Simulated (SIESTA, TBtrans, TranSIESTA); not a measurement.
# 1 layer of graphene between Cu(111) leads, 3.2 Å off each face (relaxed at zero bias, lead layers held): electron transport, first of a series, part 3 of 3

How does the conductance change along a series of junctions, the first being 1 layer of graphene between Cu(111) leads, 3.2 Å off each face (relaxed at zero bias, lead layers held)? The current runs along the third cell vector; the first and last atoms are layers of the leads.

SIESTA 5.4.2 and TBtrans 5.4.2; PBE, numerical atomic orbitals (DZP), PseudoDojo norm-conserving files converted to PSML; Green functions with half-infinite leads (the session's first sound run).

So far, conductance (G₀): step 5 (T(E) at 0 V, 15 atoms, case layers 1) 0.0412. Also open channels of the lead: step 5 0.802.

In doubt: a PseudoDojo file used here is known to give poor structures and forces (steps 5, 7, 8, 9, 10, 11), which bears on pressures, cells, forces and phonons.

### Step 7. T(E) at 0 V, 18 atoms, case layers 2

This step: PBE, numerical atomic orbitals (DZP), PseudoDojo norm-conserving files converted to PSML; Hamiltonian of the periodic cell between leads' self-energies (TBtrans 5.4.2).

Contents of TBT.fdf:

```
TS.Voltage 0 eV
TBT.HS DEV.TSHS
%block TBT.k
  20 0 0 0.0
  0 20 0 0.0
  0 0 1 0.0
%endblock TBT.k
%block TBT.Contour.line
  from -1.02 eV to 1.02 eV
  delta 0.04 eV
  method mid-rule
%endblock TBT.Contour.line
TBT.T.Bulk true
TBT.DOS.Gf true
TBT.T.Eig 0
TBT.Elecs.Eta 0.0001 eV
%include DEV.fdf
```

Started as:

```console
> OMP_NUM_THREADS=1 mpirun -n 4 tbtrans TBT.fdf > s1.tbt0.out
```

Log:

```text
[set-up: chosen lines alone; mixer, timer, moment and ruler lines and repeats of a warning are left out throughout]
                           *  WELCOME TO TBtrans  *
reinit: Reading from file TBT.fdf
reinit: System Label: DEV
tbt: Number of transport k-points = 202
tbt: Electronic temperature (reference)             =  300.0000 K
tbt: No applied bias
tbt:           >> Electrodes <<
tbt: >> Left
tbt:   Chemical shift                               =    0.000000 eV
tbt:   Electronic temperature                       =  300.000000 K
[...]
tbt:   Electronic temperature                       =  300.000000 K
tbt:   Electrode self-energy imaginary Eta          =  0.1000E-03 eV
ts:              >> TBtrans contour <<
 Left principal cell is perfect!
 Right principal cell is perfect!
Region (12): [A]-device
  [ 4 -- 15 ]
  [ 1 -- 3 ]
  [ 4 -- 6 ]
  [ 16 -- 18 ]
  [ 13 -- 15 ]
Region (6): [TRI] device region
tbt: [memory] sum of electrode and sparse: 5.450 MB
tbt: Estimated file size of DEV.TBT.nc: 12.626 MB
[...]
Currents (ensure entire Fermi function window):
Left -> Right, V [V] / I [A]:  0.00000     V /  0.00000     A
Left -> Right, V [V] / P [W]:  0.00000     V /  0.00000     W
```

Run time: 63 s. Hardware: 4 MPI ranks of Arm Neoverse V1, shared host; peak memory 0.2 GiB.

One spin. The transmission by energy, zero at the Fermi level:

energy (eV), log10 transmission and a bar from the least value:
```
   -1.000       -2.9 
   -0.960       -2.9 
   -0.880       -2.9 
   -0.840       -2.9 
   -0.800       -2.9 
   -0.720       -2.9 
   -0.680       -2.9 
   -0.640       -2.9 
   -0.560       -2.9 
   -0.520       -2.9 
   -0.440       -2.8 
   -0.400       -2.8 #
   -0.360       -2.8 #
   -0.280       -2.8 #
   -0.240       -2.8 #
   -0.200       -2.8 #
   -0.120       -2.8 #
   -0.080       -2.8 #
   -0.040       -2.8 #
    0.000       -2.8 ##
    0.040       -2.8 ##
    0.080       -2.7 ##
    0.120       -2.7 ##
    0.200       -2.7 ###
    0.240       -2.7 ####
    0.280       -2.6 ####
    0.360       -2.5 ######
    0.400       -2.4 #######
    0.440       -2.3 #########
    0.520       -2.0 ##############
    0.560       -1.7 ##################
    0.640       -1.3 ##########################
    0.680       -1.2 ###########################
    0.720       -1.1 #############################
    0.800       -1.0 ##############################
    0.840       -1.1 #############################
    0.880       -1.1 ############################
    0.960       -1.1 ############################
    1.000       -1.1 #############################
```

The conductance is 0.00168 G0, 0.041 times that of the case layers 1. Per area that is a resistance of 0.441 Ω µm².

### Step 8. Transmission at zero bias, 19 atoms, case layers 3

System of this step: 3 layers of graphene between Cu(111) leads, 3.2 Å off each face as built, then relaxed. The cell holds 19 atoms: 13 Cu and 6 C. Its edges and angles: a = 2.574 Å, b = 2.574 Å, c = 38.279 Å, α = 90.0°, β = 90.0°, γ = 60.0°. Regions: left electrode layer, 3 atoms (3 Cu); scattering region, 13 atoms (7 Cu and 6 C); right electrode layer, 3 atoms (3 Cu). The structure's axis is c.

Changed here: layers 3. The self-consistent run for this step, of the same form as before, is left out; it ended after 37 cycles.

TBT.fdf is that of step 7.

Started as:

```console
> OMP_NUM_THREADS=1 mpirun -n 4 tbtrans TBT.fdf > s2.tbt0.out
```

Log:

```text
[set-up: chosen lines alone; mixer, timer, moment and ruler lines and repeats of a warning are left out throughout]
                           *  WELCOME TO TBtrans  *
reinit: Reading from file TBT.fdf
reinit: System Label: DEV
tbt: Number of transport k-points = 202
tbt: Electronic temperature (reference)             =  300.0000 K
tbt: No applied bias
tbt:           >> Electrodes <<
tbt: >> Left
tbt:   Chemical shift                               =    0.000000 eV
tbt:   Electronic temperature                       =  300.000000 K
[...]
tbt:   Electronic temperature                       =  300.000000 K
tbt:   Electrode self-energy imaginary Eta          =  0.1000E-03 eV
ts:              >> TBtrans contour <<
 Left principal cell is perfect!
 Right principal cell is perfect!
Region (13): [A]-device
  [ 4 -- 16 ]
  [ 1 -- 3 ]
  [ 4 -- 6 ]
  [ 17 -- 19 ]
  [ 14 -- 16 ]
Region (5): [TRI] device region
tbt: [memory] sum of electrode and sparse: 5.666 MB
tbt: Estimated file size of DEV.TBT.nc: 12.901 MB
[...]
Currents (ensure entire Fermi function window):
Left -> Right, V [V] / I [A]:  0.00000     V /  0.00000     A
Left -> Right, V [V] / P [W]:  0.00000     V /  0.00000     W
```

Run time: 63 s. Hardware: 4 MPI ranks; peak memory 0.21 GiB.

One spin. The transmission by energy, zero at the Fermi level:

| energy (eV) | transmission |
| --- | --- |
| -1.000 | 4.4e-5 |
| -0.960 | 4.4e-5 |
| -0.880 | 4.4e-5 |
| -0.840 | 4.4e-5 |
| -0.800 | 4.4e-5 |
| -0.720 | 4.4e-5 |
| -0.680 | 4.4e-5 |
| -0.640 | 4.4e-5 |
| -0.560 | 4.3e-5 |
| -0.520 | 4.3e-5 |
| -0.440 | 4.4e-5 |
| -0.400 | 4.5e-5 |
| -0.360 | 4.6e-5 |
| -0.280 | 4.7e-5 |
| -0.240 | 4.8e-5 |
| -0.200 | 4.8e-5 |
| -0.120 | 4.9e-5 |
| -0.080 | 4.9e-5 |
| -0.040 | 4.9e-5 |
| 0.000 | 5.1e-5 |
| 0.040 | 5.3e-5 |
| 0.080 | 5.5e-5 |
| 0.120 | 5.6e-5 |
| 0.200 | 6.5e-5 |
| 0.240 | 1.1e-4 |
| 0.280 | 8.1e-5 |
| 0.360 | 1.1e-4 |
| 0.400 | 1.3e-4 |
| 0.440 | 1.7e-4 |
| 0.520 | 3.0e-4 |
| 0.560 | 4.1e-4 |
| 0.640 | 8.6e-4 |
| 0.680 | 0.00158 |
| 0.720 | 0.00979 |
| 0.800 | 0.0562 |
| 0.840 | 0.0378 |
| 0.880 | 0.0365 |
| 0.960 | 0.0466 |
| 1.000 | 0.0363 |

The conductance is 5.1e-5 G0, 0.0012 times that of the case layers 1. Per area that is a resistance of 14.4 Ω µm².

### Step 9. T(E) at 0 V, 22 atoms, case layers 4

System of this step: 4 layers of graphene between Cu(111) leads, 3.2 Å off each face as built, then relaxed. The cell holds 22 atoms: 14 Cu and 8 C. Cell: a = 2.574 Å, b = 2.574 Å, c = 43.710 Å, α = 90.0°, β = 90.0°, γ = 60.0°. Regions: left electrode layer, 3 atoms (3 Cu); scattering region, 16 atoms (8 Cu and 8 C); right electrode layer, 3 atoms (3 Cu). The structure's axis is c.

Changed here: layers 4. The self-consistent run for this step, of the same form as before, is left out; it ended after 45 cycles.

TBT.fdf is that of step 8.

Started as:

```console
> OMP_NUM_THREADS=1 mpirun -n 4 tbtrans TBT.fdf > s3.tbt0.out
```

Log:

```text
[set-up: chosen lines alone; mixer, timer, moment and ruler lines and repeats of a warning are left out throughout]
                           *  WELCOME TO TBtrans  *
reinit: Reading from file TBT.fdf
reinit: System Label: DEV
tbt: Number of transport k-points = 202
tbt: Electronic temperature (reference)             =  300.0000 K
tbt: No applied bias
tbt:           >> Electrodes <<
tbt: >> Left
tbt:   Chemical shift                               =    0.000000 eV
tbt:   Electronic temperature                       =  300.000000 K
[...]
tbt:   Electronic temperature                       =  300.000000 K
tbt:   Electrode self-energy imaginary Eta          =  0.1000E-03 eV
ts:              >> TBtrans contour <<
 Left principal cell is perfect!
 Right principal cell is perfect!
Region (16): [A]-device
  [ 4 -- 19 ]
  [ 1 -- 3 ]
  [ 4 -- 6 ]
  [ 20 -- 22 ]
  [ 17 -- 19 ]
Region (7): [TRI] device region
tbt: [memory] sum of electrode and sparse: 6.409 MB
tbt: Estimated file size of DEV.TBT.nc: 14.670 MB
[...]
Currents (ensure entire Fermi function window):
Left -> Right, V [V] / I [A]:  0.00000     V /  0.00000     A
Left -> Right, V [V] / P [W]:  0.00000     V /  0.00000     W
```

The job ended after 66 s (4 MPI ranks; peak memory 0.25 GiB).

One spin. Transmission against energy, zero at the Fermi level:

energy (eV), log10 transmission and a bar from the least value:
```
   -1.000       -5.9 
   -0.920       -5.9 
   -0.800       -5.9 
   -0.720       -5.9 
   -0.600       -5.9 
   -0.520       -5.9 
   -0.440       -5.9 
   -0.320       -5.9 
   -0.240       -5.9 
   -0.160       -5.8 #
   -0.040       -5.8 #
    0.000       -5.7 #
    0.040       -5.7 #
    0.160       -5.5 ###
    0.240       -5.3 ####
    0.320       -5.0 ######
    0.440       -4.4 ##########
    0.520       -3.9 #############
    0.600       -3.2 ##################
    0.720       -2.1 #########################
    0.800       -1.4 ##############################
    0.880       -1.7 ############################
    0.920       -2.1 #########################
    0.960       -1.6 ############################
    1.000       -1.8 ###########################
```

The conductance is 2.7e-6 G0, 6.4e-5 times that of the case layers 1. That is a thermal mean; T at the Fermi level itself gives 1.8e-6 G0. Per area that is a resistance of 279 Ω µm².

### Step 10. T(E) at 0 V, 23 atoms, case layers 5

System of this step: 5 layers of graphene between Cu(111) leads, 3.2 Å off each face as built, then relaxed. The cell holds 23 atoms: 13 Cu and 10 C. Its edges and angles: a = 2.574 Å, b = 2.574 Å, c = 44.939 Å, α = 90.0°, β = 90.0°, γ = 60.0°. Regions: left electrode layer, 3 atoms (3 Cu); scattering region, 17 atoms (7 Cu and 10 C); right electrode layer, 3 atoms (3 Cu). The structure's axis is c.

Changed here: layers 5. The self-consistent run for this step, of the same form as before, is left out; it ended after 51 cycles.

TBT.fdf is that of step 9.

Started as:

```console
> OMP_NUM_THREADS=1 mpirun -n 4 tbtrans TBT.fdf > s4.tbt0.out
```

Log:

```text
[set-up: chosen lines alone; mixer, timer, moment and ruler lines and repeats of a warning are left out throughout]
                           *  WELCOME TO TBtrans  *
reinit: Reading from file TBT.fdf
reinit: System Label: DEV
tbt: Number of transport k-points = 202
tbt: Electronic temperature (reference)             =  300.0000 K
tbt: No applied bias
tbt:           >> Electrodes <<
tbt: >> Left
tbt:   Chemical shift                               =    0.000000 eV
tbt:   Electronic temperature                       =  300.000000 K
[...]
tbt:   Electronic temperature                       =  300.000000 K
tbt:   Electrode self-energy imaginary Eta          =  0.1000E-03 eV
ts:              >> TBtrans contour <<
 Left principal cell is perfect!
 Right principal cell is perfect!
Region (17): [A]-device
  [ 4 -- 20 ]
  [ 1 -- 3 ]
  [ 4 -- 6 ]
  [ 21 -- 23 ]
  [ 18 -- 20 ]
Region (6): [TRI] device region
tbt: [memory] sum of electrode and sparse: 6.629 MB
tbt: Estimated file size of DEV.TBT.nc: 14.945 MB
[...]
Currents (ensure entire Fermi function window):
Left -> Right, V [V] / I [A]:  0.00000     V /  0.00000     A
Left -> Right, V [V] / P [W]:  0.00000     V /  0.00000     W
```

Elapsed: 66 s, on 4 MPI ranks; peak memory 0.23 GiB.

One spin. Table of transmission by energy, zero at the Fermi level:

energy (eV), log10 transmission and a bar from the least value:
```
   -1.000       -7.4 
   -0.960       -7.4 
   -0.880       -7.4 
   -0.840       -7.4 
   -0.800       -7.4 
   -0.720       -7.4 
   -0.680       -7.4 
   -0.640       -7.4 
   -0.560       -7.4 
   -0.520       -7.4 
   -0.440       -7.4 
   -0.400       -7.4 
   -0.360       -7.4 
   -0.280       -7.4 
   -0.240       -7.4 
   -0.200       -7.4 
   -0.120       -7.3 
   -0.080       -7.4 
   -0.040       -7.4 
    0.000       -7.4 
    0.040       -7.4 
    0.080       -7.3 
    0.120       -7.3 
    0.200       -7.3 #
    0.240       -7.1 ##
    0.280       -7.2 #
    0.360       -7.0 ##
    0.400       -6.8 ###
    0.440       -6.6 ####
    0.520       -5.8 ########
    0.560       -5.3 ###########
    0.640       -4.0 #################
    0.680       -3.2 #####################
    0.720       -2.6 ########################
    0.800       -2.0 ###########################
    0.840       -1.8 #############################
    0.880       -2.1 ###########################
    0.960       -1.5 ##############################
    1.000       -1.7 #############################
```

The conductance is 4.3e-8 G0, 1.0e-6 times that of the case layers 1. Per area that is a resistance of 17109 Ω µm².

### Step 11. Transmission at zero bias, 26 atoms, case layers 6

System of this step: 6 layers of graphene between Cu(111) leads, 3.2 Å off each face as built, then relaxed. The cell holds 26 atoms: 14 Cu and 12 C. Cell: a = 2.574 Å, b = 2.574 Å, c = 50.370 Å, α = 90.0°, β = 90.0°, γ = 60.0°. Regions: left electrode layer, 3 atoms (3 Cu); scattering region, 20 atoms (8 Cu and 12 C); right electrode layer, 3 atoms (3 Cu). The structure's axis is c.

Changed here: layers 6. The self-consistent run for this step, of the same form as before, is left out; it ended after 58 cycles.

TBT.fdf is that of step 10.

Started as:

```console
> OMP_NUM_THREADS=1 mpirun -n 4 tbtrans TBT.fdf > s5.tbt0.out
```

Log:

```text
[set-up: chosen lines alone; mixer, timer, moment and ruler lines and repeats of a warning are left out throughout]
                           *  WELCOME TO TBtrans  *
reinit: Reading from file TBT.fdf
reinit: System Label: DEV
tbt: Number of transport k-points = 202
tbt: Electronic temperature (reference)             =  300.0000 K
tbt: No applied bias
tbt:           >> Electrodes <<
tbt: >> Left
tbt:   Chemical shift                               =    0.000000 eV
tbt:   Electronic temperature                       =  300.000000 K
[...]
tbt:   Electronic temperature                       =  300.000000 K
tbt:   Electrode self-energy imaginary Eta          =  0.1000E-03 eV
ts:              >> TBtrans contour <<
 Left principal cell is perfect!
 Right principal cell is perfect!
Region (20): [A]-device
  [ 4 -- 23 ]
  [ 1 -- 3 ]
  [ 4 -- 6 ]
  [ 24 -- 26 ]
  [ 21 -- 23 ]
Region (8): [TRI] device region
tbt: [memory] sum of electrode and sparse: 7.372 MB
tbt: Estimated file size of DEV.TBT.nc: 16.714 MB
[...]
Currents (ensure entire Fermi function window):
Left -> Right, V [V] / I [A]:  0.00000     V /  0.00000     A
Left -> Right, V [V] / P [W]:  0.00000     V /  0.00000     W
```

Wall time 69 s (4 MPI ranks); peak memory 0.24 GiB.

One spin. The transmission by energy, zero at the Fermi level:

| energy (eV) | transmission |
| --- | --- |
| -1.000 | 1.6e-9 |
| -0.960 | 1.6e-9 |
| -0.880 | 1.5e-9 |
| -0.840 | 1.5e-9 |
| -0.800 | 1.5e-9 |
| -0.720 | 1.5e-9 |
| -0.680 | 1.4e-9 |
| -0.640 | 1.4e-9 |
| -0.560 | 1.4e-9 |
| -0.520 | 1.4e-9 |
| -0.440 | 1.4e-9 |
| -0.400 | 1.4e-9 |
| -0.360 | 1.4e-9 |
| -0.280 | 1.4e-9 |
| -0.240 | 1.5e-9 |
| -0.200 | 1.5e-9 |
| -0.120 | 1.6e-9 |
| -0.080 | 1.6e-9 |
| -0.040 | 1.7e-9 |
| 0.000 | 1.8e-9 |
| 0.040 | 2.1e-9 |
| 0.080 | 2.5e-9 |
| 0.120 | 3.0e-9 |
| 0.200 | 5.4e-9 |
| 0.240 | 7.7e-9 |
| 0.280 | 1.1e-8 |
| 0.360 | 2.8e-8 |
| 0.400 | 4.7e-8 |
| 0.440 | 8.3e-8 |
| 0.520 | 2.9e-7 |
| 0.560 | 5.9e-7 |
| 0.640 | 3.6e-6 |
| 0.680 | 1.6e-5 |
| 0.720 | 4.8e-5 |
| 0.800 | 0.00189 |
| 0.840 | 0.0249 |
| 0.880 | 0.00149 |
| 0.960 | 0.0109 |
| 1.000 | 0.0272 |

The conductance is 1.9e-9 G0, 4.6e-8 times that of the case layers 1. Per area that is a resistance of 3.9e5 Ω µm².

### Step 12. The series together

Results by setting:

| case | conductance (G₀) |
| --- | --- |
| layers 1 | 0.04125 |
| layers 2 | 0.001680 |
| layers 3 | 5.13e-5 |
| layers 4 | 2.66e-6 |
| layers 5 | 4.33e-8 |
| layers 6 | 1.91e-9 |

The runs together. Table of transmission by energy, zero at the Fermi level:

| energy (eV) | layers 1 | layers 2 | layers 3 | layers 4 | layers 5 | layers 6 |
| --- | --- | --- | --- | --- | --- | --- |
| -1.000 | 0.0337 | 0.00133 | 4.4e-5 | 1.4e-6 | 4.4e-8 | 1.6e-9 |
| -0.920 | 0.0340 | 0.00133 | 4.4e-5 | 1.3e-6 | 4.3e-8 | 1.5e-9 |
| -0.840 | 0.0343 | 0.00134 | 4.4e-5 | 1.3e-6 | 4.2e-8 | 1.5e-9 |
| -0.760 | 0.0348 | 0.00136 | 4.4e-5 | 1.3e-6 | 4.1e-8 | 1.5e-9 |
| -0.680 | 0.0352 | 0.00138 | 4.4e-5 | 1.3e-6 | 4.1e-8 | 1.4e-9 |
| -0.600 | 0.0352 | 0.00138 | 4.4e-5 | 1.3e-6 | 4.0e-8 | 1.4e-9 |
| -0.520 | 0.0352 | 0.00138 | 4.3e-5 | 1.2e-6 | 3.9e-8 | 1.4e-9 |
| -0.440 | 0.0362 | 0.00143 | 4.4e-5 | 1.3e-6 | 3.9e-8 | 1.4e-9 |
| -0.360 | 0.0374 | 0.00147 | 4.6e-5 | 1.3e-6 | 4.0e-8 | 1.4e-9 |
| -0.280 | 0.0386 | 0.00152 | 4.7e-5 | 1.4e-6 | 4.1e-8 | 1.4e-9 |
| -0.200 | 0.0398 | 0.00157 | 4.8e-5 | 1.4e-6 | 4.2e-8 | 1.5e-9 |
| -0.120 | 0.0406 | 0.00160 | 4.9e-5 | 1.1e-4 | 4.6e-8 | 1.6e-9 |
| -0.040 | 0.0402 | 0.00162 | 4.9e-5 | 1.7e-6 | 4.2e-8 | 1.7e-9 |
| 0.000 | 0.0412 | 0.00168 | 5.1e-5 | 1.8e-6 | 4.3e-8 | 1.8e-9 |
| 0.040 | 0.0421 | 0.00173 | 5.3e-5 | 2.1e-6 | 4.5e-8 | 2.1e-9 |
| 0.120 | 0.0429 | 0.00182 | 5.6e-5 | 2.7e-6 | 4.7e-8 | 3.0e-9 |
| 0.200 | 0.0459 | 0.00205 | 6.5e-5 | 4.2e-6 | 5.3e-8 | 5.4e-9 |
| 0.280 | 0.0520 | 0.00245 | 8.1e-5 | 7.2e-6 | 6.7e-8 | 1.1e-8 |
| 0.360 | 0.0613 | 0.00316 | 1.1e-4 | 1.4e-5 | 1.0e-7 | 2.8e-8 |
| 0.440 | 0.0818 | 0.00492 | 1.7e-4 | 3.6e-5 | 2.6e-7 | 8.3e-8 |
| 0.520 | 0.111 | 0.0107 | 3.0e-4 | 1.2e-4 | 1.6e-6 | 2.9e-7 |
| 0.600 | 0.112 | 0.0355 | 6.0e-4 | 5.9e-4 | 2.1e-5 | 1.3e-6 |
| 0.680 | 0.127 | 0.0698 | 0.00158 | 0.00454 | 6.7e-4 | 1.6e-5 |
| 0.760 | 0.118 | 0.0788 | 0.0365 | 0.0126 | 0.00195 | 1.1e-4 |
| 0.840 | 0.131 | 0.0829 | 0.0378 | 0.0136 | 0.0174 | 0.0249 |
| 0.920 | 0.112 | 0.0765 | 0.0284 | 0.00858 | 0.00574 | 0.00402 |
| 1.000 | 0.116 | 0.0854 | 0.0363 | 0.0170 | 0.0188 | 0.0272 |

### Step 13. Trend over the series

This step: conductance over a series of junctions (SIESTA post-processed).

The members are gathered to read the trend.

The conductance by layers:

| layers | conductance (G0 = 2e²/h, a cell) |
| --- | --- |
| 1.00 | 0.0412 |
| 2.00 | 0.00168 |
| 3.00 | 5.1e-5 |
| 4.00 | 2.7e-6 |
| 5.00 | 4.3e-8 |
| 6.00 | 1.9e-9 |

### Step 14. Outcome

```
conductance, layers 1                                                                : 0.0412 G₀
conductance, layers 6                                                                : 1.9e-9 G₀
largest force component left on a free atom in the relaxation shown, at its settings : 0.0817 eV/Å
```

The conductance goes from 0.0412 to 1.9e-9 G0 as the number of layers goes from 1 to 6, falling at every step. Past the first member it decays as exp(−βx) with β = 3.44 per layer, though the points scatter about that line. By hand from the second and last members: ln(0.00168 / 1.9e-9) / (6 − 2) = 3.42. In the case layers 1 the junction passes 5.1 % of what the lead's channels allow. The transverse mesh and the energy step were not refined, so the conductance is not shown to be converged. No dispersion term is used, so the spacings between layers rest largely on the typed start and the fixed cell length. Of the session's 28 records, 17 are not shown: repeated electrode runs and relaxations, cycles of the same form as earlier ones, some side tests of settings, or summaries that rest on unsound runs.

[Logs are printed without paths, hosts, clocks, repeated set-up lines and the standing remarks that a program may print on its own settings, such as how far it seeks lower states.]

[Hosts, paths, dates, database ids (printed as entryN), source tags and the programs' standing remarks are cut or masked in the printed files.]

[The hand estimate by Mott's formula is printed only where it lies within 25 % of the full integral.]
